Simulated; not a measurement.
## Pt chain started as a dimerised line: period, moment and channels by functional

Aim: how far do the period, the moment and the conductance of the Pt chain started as a dimerised line depend on the functional, the datasets and spin-orbit coupling, and at what cost?

Main program and level: unnamed code; DFT PBE, plane waves, PAW; relaxation of a chain's period, in the first sound run; inputs show where later runs differ.

## (1) Set-up

The cell holds 2 atoms: 2 Pt. Cell: a = 7.500 Å, b = 7.500 Å, c = 5.168 Å, α = 90.0°, β = 90.0°, γ = 90.0°. Vacuum lies along a and b. The structure's axis is c.

## (2) Relaxing the period, level PBE, cutoff 420 eV

Band widths follow the bond lengths, so the chain is relaxed first. The atoms and the third cell vector are free; the box across stays fixed as vacuum. Moments are seeded so that a magnetic state can form if it lies lower. A Fermi-Dirac smearing is set since the result may be a metal. The pressure printed is a third of the stress's trace over the whole box, vacuum included; only the stress along the axis is relaxed.

Input file input.yaml:

```yaml
crystal:
  lattice:
    - [7.5, 0.0, 0.0]
    - [0.0, 7.5, 0.0]
    - [0.0, 0.0, 5.168]
  atoms:
    - { symbol: Pt, position: [0.5, 0.5, 0.0], spin: 0.6 }
    - { symbol: Pt, position: [0.5, 0.5, 0.45], spin: 0.6 }
magnetization:
  spin_polarized: true
kpoints:
  mp_grid: { grid: [1, 1, 16] }
scf:
  occupations: { method: fermi_dirac, width: 0.05 }
hamiltonian:
  xc: pbe
relax:
  cell: { fix: [a, b, alpha, beta, gamma] }
  max_steps: 60
```

On the command line:

```console
dft run input.yaml --threads 4 --pin off --max-ram 8192MiB --backend cpu --events-out ev --progress --plain --runs-dir out
```

Numbers of over 12 decimals in the logs are rounded to 6 here.

What it wrote:

```text
Engine: dft, aarch64-unknown-linux-gnu
Pseudopotentials: kind: paw
Pseudopotential: Pt, paw, valence charge 18, recommended cutoff 420 eV (normal), Pt.paw
Functional definition: PBE
  parameter kappa = 0.804
  parameter beta = 0.066725
  exchange = pbe_x(kappa = kappa, mu = beta*pi^2/3)
  correlation = pbe_c(beta = beta)
Crystal: 2 atoms, lattice volume = 290.700 Å³
Basis set: ecut = 420 eV, 5729 PW (Γ), exchange–correlation on 108×108×72 points (8 copies of the dense FFT grid, shifted against one another)
Bands: 23, of which v1, the nominal top of the filled ones, is band 18 counted from 1 (17 counted from 0)
Symmetry: 16 space group operations
Space group: P4/mmm (ITA 123), of the structure as read, at distance tolerance 6.6e-5 Å
Magnetic group: BNS 123.339 (UNI 999), of the structure as read, at distance tolerance 6.6e-5 Å
k-points: 9 of 16
Non-local potential: Pt, projectors of the file, l = 0: 3, l = 1: 2, l = 2: 2, l = 3: 1
PAW form: soft (Blöchl's): semilocal exchange-correlation on the pseudo side does not see the compensation charge
PAW one-centre angular grid: Pt, 590 points (default); XC on 64 Gauss nodes
Initial density: superposition of atomic densities (neutral atoms: chi_scale 0, normalization atom)
Starting moments: Σ|m| = 1.2 μB on 2 of 2 sites
Initial wavefunctions: pseudopotential atomic-orbital guess
Functional: x = pbe(κ = 0.804, μ = 0.219515), c = pbe(β = 0.066725)
SCF iter   1: F=—  HF=-25039.620051 eV  |F-HF|=—  |Δ(HF+E_count)|=         —  Δρ=1.39e-2 (↑1.09e-2 ↓1.39e-2)  dr2=1.31e0  dr2_m=2.19e-2  M=1.219 μB ∫|m|=1.223 μB  β_m=0.30  ethr=3.10e-3  ⟨swp⟩=6.1  Hψ=1844  notcnv=0
Mixer restart at iter 1: flushing history
preconditioner: auto → LDOS  [metal: Δε(μ)=0.036 eV  Ē_g=4.987 eV  σ=0.050 eV  W_gap=0.17  n_scr=38 (ndim 8)  ℏωp=9.7 eV  f_vac=0.709  D(μ)=6.83/eV (n_scr^D=38)]
spin=Collinear: LDOS preconditioning applied to the charge; magnetization (m = ρ↑ − ρ↓) channel mixes plain (no charge-response kernel on spin).
SCF iter   2: F=—  HF=-25039.667914 eV  |F-HF|=—  |Δ(HF+E_count)|=   4.79e-2  Δρ=8.64e-3 (↑6.34e-3 ↓8.64e-3)  dr2=3.61e-1  dr2_m=1.42e-2  M=1.213 μB ∫|m|=1.217 μB  β_m=0.46  ethr=3.10e-3  ⟨swp⟩=2.7  Hψ=757  notcnv=0
SCF iter   3: F=—  HF=-25039.890665 eV  |F-HF|=—  |Δ(HF+E_count)|=   2.23e-1  Δρ=2.93e-3 (↑1.73e-3 ↓2.93e-3)  dr2=1.51e-2  dr2_m=4.83e-3  M=1.161 μB ∫|m|=1.170 μB  β_m=0.55  ethr=1.00e-3  ⟨swp⟩=2.2  Hψ=675  notcnv=0
SCF iter   4: F=—  HF=-25039.948111 eV  |F-HF|=—  |Δ(HF+E_count)|=         —  Δρ=2.92e-3 (↑2.92e-3 ↓2.69e-3)  dr2=1.86e-3  dr2_m=1.97e-2  M=0.853 μB ∫|m|=0.866 μB  β_m=0.55  ethr=4.19e-5  ⟨swp⟩=2.1  Hψ=837  notcnv=0
Mixer restart at iter 4: flushing history
SCF iter   5: F=—  HF=-25039.952731 eV  |F-HF|=—  |Δ(HF+E_count)|=   4.62e-3  Δρ=2.07e-3 (↑2.07e-3 ↓1.84e-3)  dr2=4.79e-4  dr2_m=9.88e-3  M=0.767 μB ∫|m|=0.780 μB  β_m=0.67  ethr=5.16e-6  ⟨swp⟩=2.0  Hψ=680  notcnv=0
SCF iter   6: F=—  HF=-25039.955767 eV  |F-HF|=—  |Δ(HF+E_count)|=   3.04e-3  Δρ=7.82e-4 (↑7.25e-4 ↓7.82e-4)  dr2=2.60e-3  dr2_m=1.26e-3  M=0.587 μB ∫|m|=0.596 μB  β_m=0.66  ethr=1.33e-6  ⟨swp⟩=2.5  Hψ=846  notcnv=0
SCF iter   7: F=—  HF=-25039.955248 eV  |F-HF|=—  |Δ(HF+E_count)|=   5.18e-4  Δρ=4.98e-4 (↑3.98e-4 ↓4.98e-4)  dr2=7.01e-5  dr2_m=5.01e-4  M=0.517 μB ∫|m|=0.525 μB  β_m=0.83  ethr=1.33e-6  ⟨swp⟩=2.9  Hψ=911  notcnv=0
SCF iter   8: F=—  HF=-25039.956059 eV  |F-HF|=—  |Δ(HF+E_count)|=   8.10e-4  Δρ=2.85e-4 (↑2.85e-4 ↓2.25e-4)  dr2=3.77e-5  dr2_m=1.56e-4  M=0.401 μB ∫|m|=0.406 μB  β_m=0.91  ethr=1.95e-7  ⟨swp⟩=2.6  Hψ=869  notcnv=0
SCF iter   9: F=—  HF=-25039.956313 eV  |F-HF|=—  |Δ(HF+E_count)|=   2.55e-4  Δρ=1.48e-4 (↑1.48e-4 ↓1.26e-4)  dr2=1.13e-5  dr2_m=4.54e-5  M=0.315 μB ∫|m|=0.319 μB  β_m=0.96  ethr=1.05e-7  ⟨swp⟩=2.5  Hψ=833  notcnv=0
SCF iter  10: F=—  HF=-25039.956337 eV  |F-HF|=—  |Δ(HF+E_count)|=   2.38e-5  Δρ=8.36e-5 (↑8.36e-5 ↓7.56e-5)  dr2=3.72e-6  dr2_m=1.59e-5  M=0.231 μB ∫|m|=0.233 μB  β_m=0.98  ethr=3.14e-8  ⟨swp⟩=3.0  Hψ=908  notcnv=0
SCF iter  11: F=—  HF=-25039.956402 eV  |F-HF|=—  |Δ(HF+E_count)|=   6.51e-5  Δρ=5.68e-5 (↑4.33e-5 ↓5.68e-5)  dr2=2.19e-6  dr2_m=6.44e-6  M=0.158 μB ∫|m|=0.159 μB  β_m=0.99  ethr=1.03e-8  ⟨swp⟩=3.0  Hψ=942  notcnv=0
SCF iter  12: F=—  HF=-25039.956418 eV  |F-HF|=—  |Δ(HF+E_count)|=   1.60e-5  Δρ=4.20e-5 (↑3.26e-5 ↓4.20e-5)  dr2=8.65e-7  dr2_m=3.62e-6  M=0.126 μB ∫|m|=0.127 μB  β_m=0.99  ethr=6.08e-9  ⟨swp⟩=2.9  Hψ=771  notcnv=0
SCF iter  13: F=—  HF=-25039.956435 eV  |F-HF|=—  |Δ(HF+E_count)|=   1.67e-5  Δρ=2.52e-5 (↑1.63e-5 ↓2.52e-5)  dr2=6.24e-7  dr2_m=1.10e-6  M=0.076 μB ∫|m|=0.077 μB  β_m=1.00  ethr=2.40e-9  ⟨swp⟩=3.0  Hψ=943  notcnv=0
SCF iter  14: F=—  HF=-25039.956443 eV  |F-HF|=—  |Δ(HF+E_count)|=   7.96e-6  Δρ=8.27e-6 (↑4.82e-6 ↓8.27e-6)  dr2=1.62e-7  dr2_m=9.86e-8  M=0.024 μB ∫|m|=0.025 μB  β_m=1.00  ethr=1.73e-9  ⟨swp⟩=3.2  Hψ=999  notcnv=0
SCF iter  15: F=—  HF=-25039.956444 eV  |F-HF|=—  |Δ(HF+E_count)|=   8.72e-7  Δρ=2.05e-6 (↑1.09e-6 ↓2.05e-6)  dr2=1.43e-8  dr2_m=4.48e-9  M=0.007 μB ∫|m|=0.007 μB  β_m=1.00  ethr=4.51e-10  ⟨swp⟩=3.0  Hψ=942  notcnv=0
SCF iter  16: F=—  HF=-25039.956444 eV  |F-HF|=—  |Δ(HF+E_count)|=   6.55e-8  Δρ=9.95e-7 (↑8.72e-7 ↓9.95e-7)  dr2=1.78e-8  dr2_m=6.22e-10  M=0.002 μB ∫|m|=0.002 μB  β_m=0.80  ethr=3.98e-11  ⟨swp⟩=3.0  Hψ=933  notcnv=0
SCF iter  17: F=—  HF=-25039.956444 eV  |F-HF|=—  |Δ(HF+E_count)|=   4.36e-9  Δρ=1.64e-7 (↑1.20e-7 ↓1.64e-7)  dr2=7.91e-11  dr2_m=4.13e-11  M=0.001 μB ∫|m|=0.001 μB  β_m=0.90  ethr=3.98e-11  ⟨swp⟩=2.0  Hψ=748  notcnv=0
SCF iter  18: F=-25039.956444 eV  HF=-25039.956444 eV  |F-HF|=3.64e-11  |Δ(HF+E_count)|=  6.40e-10  Δρ=5.49e-8 (↑2.86e-8 ↓5.49e-8)  dr2=2.62e-11  dr2_m=1.90e-12  M=0.000 μB ∫|m|=0.000 μB  ethr=1.00e-12  ⟨swp⟩=1.0  Hψ=1365  notcnv=0
WARN: the starting moments were not kept: the SCF closed with an absolute magnetisation of 1.7e-4 μB, where they sum to 1.2 μB in size (2 sites). That is at most 0.1 of that sum. Measured as dr2_m measures the in/out step, that magnetisation stands 5.3e-9 eV from none, at or under the dr2_threshold of 1.0e-7 eV: it is no larger than a step whose dr2_m would equal this threshold. The system may hold no moment; this SC [...]
SCF 1 converged in 18 iterations: F = -25039.956444 eV  dr2 = 2.62e-11
  greatest PAW one-centre occupation: 1.000 electrons in one spin orbital (limit 2), on the Pt atom at site 1 (counted from 0), in its partial waves of l = 0
[...]
SCF iter   7: F=-25040.800043 eV  HF=-25040.800043 eV  |F-HF|=3.27e-10  |Δ(HF+E_count)|=   9.39e-9  Δρ=8.84e-7 (↑8.35e-7 ↓8.84e-7)  dr2=3.81e-9  dr2_m=4.91e-10  M=0.000 μB ∫|m|=0.000 μB  β_m=0.91  ethr=3.71e-11  ⟨swp⟩=1.7  Hψ=1349  notcnv=0
SCF iter   8: F=-25040.800043 eV  HF=-25040.800043 eV  |F-HF|=1.82e-11  |Δ(HF+E_count)|=   1.81e-9  Δρ=2.25e-7 (↑2.25e-7 ↓1.54e-7)  dr2=1.81e-10  dr2_m=2.54e-11  M=0.000 μB ∫|m|=0.000 μB  ethr=1.06e-11  ⟨swp⟩=1.0  Hψ=1111  notcnv=0
the starting moments were not kept: the SCF closed with an absolute magnetisation of 1.0e-5 μB, where they sum to 1.2 μB in size (2 sites). That is at most 0.1 of that sum. Measured as dr2_m measures the in/out step, that magnetisation stands 1.8e-11 eV from none, at or under the dr2_threshold of 2.0e-7 eV: it is no larger than a step whose dr2_m would equal this threshold.
SCF 3 converged in 8 iterations: F = -25040.800043 eV  dr2 = 1.81e-10
relax step   3: F+E_penalty+E_count = -25040.80004344 eV  Δ(F+E_penalty+E_count) = -1.355e-1 eV  max|allowed force component| = 1.632e0 eV/Å  Δτ_max = 0.0355 Å  P = +0.308 GPa  Ω = 262.589 Å³  energy of the carried Pulay correction = +1.730e-3 eV  fix = [a, b, alpha, beta, gamma]  reactions: a -0.099, b -0.099 GPa  (8 SCF iters, dr2 threshold 2.00e-7 eV, accepted)
[...]
relax step   4: F+E_penalty+E_count = -25040.84437768 eV  Δ(F+E_penalty+E_count) = -4.433e-2 eV  max|allowed force component| = 7.104e-2 eV/Å  Δτ_max = 0.0283 Å  P = -0.095 GPa  Ω = 264.645 Å³  energy of the carried Pulay correction = +1.597e-3 eV  fix = [a, b, alpha, beta, gamma]  reactions: a -0.100, b -0.100 GPa  (8 SCF iters, dr2 threshold 2.00e-7 eV, accepted)
[...]
relax step   5: F+E_penalty+E_count = -25040.84452666 eV  Δ(F+E_penalty+E_count) = -1.490e-4 eV  max|allowed force component| = 9.702e-5 eV/Å  Δτ_max = 0.0013 Å  P = -0.067 GPa  Ω = 264.453 Å³  energy of the carried Pulay correction = +1.610e-3 eV  fix = [a, b, alpha, beta, gamma]  reactions: a -0.100, b -0.100 GPa  (6 SCF iters, dr2 threshold 2.00e-7 eV, accepted)
Basis set: ecut = 420 eV, 5191 PW (Γ), exchange–correlation on 108×108×64 points (8 copies of the dense FFT grid, shifted against one another)
Initial wavefunctions: pseudopotential atomic-orbital guess (no wavefunctions were taken with the density)
iter 1 solved again at ethr=1.92e-7 eV; its pass at ethr=3.10e-3 eV (dr2=6.92e-5 eV) is discarded
SCF iter   1: F=—  HF=-25040.841538 eV  |F-HF|=—  |Δ(HF+E_count)|=         —  Δρ=9.85e-5 (↑9.85e-5 ↓9.84e-5)  dr2=1.78e-5  dr2_m=6.93e-11  M=0.000 μB ∫|m|=0.000 μB  β_m=0.65  ethr=1.92e-7  ⟨swp⟩=3.0  Hψ=3012  notcnv=0
preconditioner: auto → LDOS  [metal: Δε(μ)=0.084 eV  Ē_g=5.691 eV  σ=0.050 eV  W_gap=0.37  n_scr=10 (ndim 8)  ℏωp=10.2 eV  f_vac=0.711  D(μ)=3.10/eV (n_scr^D=10)]
spin=Collinear: LDOS preconditioning applied to the charge; magnetization (m = ρ↑ − ρ↓) channel mixes plain (no charge-response kernel on spin).
SCF iter   2: F=—  HF=-25040.841338 eV  |F-HF|=—  |Δ(HF+E_count)|=   2.00e-4  Δρ=3.15e-5 (↑3.15e-5 ↓3.15e-5)  dr2=1.71e-6  dr2_m=1.98e-11  M=0.000 μB ∫|m|=0.000 μB  β_m=0.58  ethr=4.94e-8  ⟨swp⟩=2.7  Hψ=770  notcnv=0
SCF iter   3: F=—  HF=-25040.841339 eV  |F-HF|=—  |Δ(HF+E_count)|=   1.25e-6  Δρ=6.78e-6 (↑6.78e-6 ↓6.78e-6)  dr2=1.12e-7  dr2_m=3.84e-12  M=0.000 μB ∫|m|=0.000 μB  β_m=0.76  ethr=4.76e-9  ⟨swp⟩=2.7  Hψ=718  notcnv=0
SCF iter   4: F=—  HF=-25040.841339 eV  |F-HF|=—  |Δ(HF+E_count)|=   3.12e-7  Δρ=6.95e-7 (↑6.95e-7 ↓6.86e-7)  dr2=3.79e-9  dr2_m=3.03e-13  M=0.000 μB ∫|m|=0.000 μB  β_m=0.68  ethr=3.12e-10  ⟨swp⟩=2.0  Hψ=596  notcnv=0
SCF iter   5: F=—  HF=-25040.841339 eV  |F-HF|=—  |Δ(HF+E_count)|=   2.64e-9  Δρ=2.66e-7 (↑2.66e-7 ↓2.62e-7)  dr2=3.17e-10  dr2_m=1.23e-13  M=0.000 μB ∫|m|=0.000 μB  β_m=0.84  ethr=1.05e-11  ⟨swp⟩=2.8  Hψ=726  notcnv=0
SCF iter   6: F=—  HF=-25040.841339 eV  |F-HF|=—  |Δ(HF+E_count)|=   4.77e-8  Δρ=8.09e-8 (↑8.09e-8 ↓7.85e-8)  dr2=1.18e-10  dr2_m=1.30e-14  M=0.000 μB ∫|m|=0.000 μB  β_m=0.64  ethr=1.00e-12  ⟨swp⟩=2.0  Hψ=580  notcnv=0
SCF iter   7: F=-25040.841339 eV  HF=-25040.841339 eV  |F-HF|=1.82e-11  |Δ(HF+E_count)|=  4.37e-11  Δρ=2.24e-8 (↑2.24e-8 ↓2.20e-8)  dr2=3.18e-12  dr2_m=3.98e-15  M=0.000 μB ∫|m|=0.000 μB  ethr=1.00e-12  ⟨swp⟩=4.0  Hψ=1810  notcnv=0
the starting moments were not kept: the SCF closed with an absolute magnetisation of 1.4e-7 μB, where they sum to 1.2 μB in size (2 sites). That is at most 0.1 of that sum. Measured as dr2_m measures the in/out step, that magnetisation stands 3.5e-15 eV from none, at or under the dr2_threshold of 2.0e-11 eV: it is no larger than a step whose dr2_m would equal this threshold.
SCF 6 converged in 7 iterations: F = -25040.841339 eV  dr2 = 3.18e-12
relax step   6: F+E_penalty+E_count = -25040.84133915 eV  Δ(F+E_penalty+E_count) = +3.188e-3 eV  max|allowed force component| = 9.960e-5 eV/Å  Δτ_max = 0.0000 Å  P = -0.067 GPa  Ω = 264.453 Å³  fix = [a, b, alpha, beta, gamma]  reactions: a -0.102, b -0.102 GPa  stress off target by 3.42e-3 GPa on what of the cell is left free  SCF on the basis re-selected at this cell (its energy is not comparable with the rows above)  (7 SCF iters)
basis re-selected at this cell: Δ(F+E_penalty+E_count) = +3.188e-3 eV, ΔP = -0.000 GPa vs the last step (what re-selecting the basis moved, of the pressure what is left beyond the Pulay correction that the steps carried, after the strain that the cell walked since its last selection, with what the two solves' SCF thresholds leave and, on support functions, any second-order correction that the steps lacked; it is no measure of the basis error at this ecutwfc). The dense FFT grid was sized anew with the basis: this SCF ran on 54×54×32 points, the steps before it on 54×54×36, so part of this shift can come from that change (see relax.cell in the input reference). [rest of the remark cut]
SCF converged after 7 iterations
Magnetization: 0.0000 μB (18.0000 up, 18.0000 down)
Absolute magnetization: 0.0000 μB (∫|ρ↑−ρ↓|, with the PAW one-centre terms)
Spin contamination: 0.0000 ħ² per cell (⟨S²⟩ above its minimum at these occupations)
Per-site moments (μB) at R_I (Å): [(4.713531668915863e-8, 0.969660), (4.713531670595032e-8, 0.969660)]
Free energy (F): -25040.841339 eV
Harris-Foulkes:  -25040.841339 eV  (|F-HF|=1.82e-11)
Internal energy: -25040.816767 eV  (E = F + TS)
E sigma→0 (E₀):  -25040.829053 eV
Entropy (-TS):   -0.024572 eV (-12.286 meV/atom)
Fermi energy:    -2.796595 eV
--- Per-component energies (eV) ---
  E_band       = -1151.819148
  E_kinetic    = 1273.156005
  E_local      = -10815.620312  (includes V_loc(G=0)·N_el)
  E_nonlocal   = 403.683809
  E_hartree    = 4583.561003
  E_xc         = -518.025109
  E_vxc        = -597.550478  (∫ρ·V_xc dr)
  E_paw        = -18910.618794  (= ΣΔE_a)
  E_vpaw       = -582.610694  (= ΣTr[D̂ρ^β])
  E_aug_tail   = 0.000398  (compensation charges beyond the density's cutoff)
  E_ewald      = -1056.953767
  E_smearing   = -0.024572  (= −TS)
  E_closure    = -0.000000  (closes the sum)
  Σ components = -25040.841339   (vs F -25040.841339, Δ=0.00e0)
--- Forces (eV/Å), atoms counted from 1 ---
  atom   1  Pt     0.00000000     0.00000000    -0.00009960
  atom   2  Pt     0.00000000     0.00000000     0.00009960
  max |Σ_I F_I| component: 0.00e0 eV/Å
--- Stress (GPa, compression-positive) ---
       -0.102380       0.000000       0.000000
        0.000000      -0.102380       0.000000
        0.000000       0.000000       0.003419
  P = ⅓ Tr σ = -0.0671 GPa (-0.671 kbar)
--- Relaxed structure (5 steps of the walk, 5 accepted, 1 SCFs on fresh bases) ---
  F+E_penalty+E_count = -25040.84133915 eV   max|allowed force component| = 9.960e-5 eV/Å   (the final SCF, on the basis selected at the relaxed cell)
  cell:  # Å, volume = 264.4530 Å³
    - [7.5, 0.0, 0.0]
    - [0.0, 7.5, 0.0]
    - [0.0, 0.0, 4.701387]
  atoms:
    - { symbol: Pt, position: [0.5, 0.5, -0.025000] }
    - { symbol: Pt, position: [0.5, 0.5, 0.475000] }
```

Elapsed: 13 s, on 4 threads of Arm Neoverse V2, shared host; peak memory 0.59 GiB.

The steps of the relaxation:

```
step  energy less that of the first step (eV)  largest force component (eV/Å)  pressure (GPa)  volume (Å³)
   1                                   0.0000                          2.3626           -1.22       290.70
   2                                  -0.7081                          0.2487           -1.44       276.86
   3                                  -0.8436                          1.6321            0.31       262.59
   4                                  -0.8879                          0.0710           -0.10       264.65
   5                                  -0.8881                          0.0001           -0.07       264.45
  6*                                  -0.8849                          0.0001           -0.07       264.45
```

Relaxation steps marked * repeat the geometry before them on a plane-wave basis chosen anew for their cell, so energy and pressure can jump there.

Forces are held to the 16 operations that the run works with; a distortion that breaks them can't arise in this run.

```
cell as run  before  after  change
      c (Å)   5.168  4.701  -9.0 %
```

The atoms that moved most (Å, along periodic axes as changes of fractional coordinates times the final cell, across vacuum about the mean position):

```
atom     dx     dy      dz  length
 Pt1  0.000  0.000  -0.118   0.118
 Pt2  0.000  0.000   0.118   0.118
```

Final coordinates:

```cif
data_structure
_symmetry_space_group_name_H-M 'P 1'
_symmetry_Int_Tables_number 1
_cell_length_a 7.5000
_cell_length_b 7.5000
_cell_length_c 4.7014
_cell_angle_alpha 90.000
_cell_angle_beta 90.000
_cell_angle_gamma 90.000
_cell_volume 264.45
loop_
_atom_site_label
_atom_site_type_symbol
_atom_site_fract_x
_atom_site_fract_y
_atom_site_fract_z
_atom_site_occupancy
Pt1 Pt 0.50000 0.50000 0.97500 1
Pt2 Pt 0.50000 0.50000 0.47500 1
```

This step gave:

```yaml
energy_at_zero_smearing: -25040.8291 eV
cell_length_along_the_wire: 4.701 Å
```

The cell's length comes to 4.701 Å with no moment. The two atoms stand evenly on a line, so the true period is half of it.

(Part 1 of 4 ends here.)

[Logs are printed without paths, hosts, clocks, repeated set-up lines and the standing remarks that a program may print on its own settings, such as how far it seeks lower states.]

[Hosts, paths, dates, database ids (printed as entryN), source tags and the programs' standing remarks are cut or masked in the printed files.]
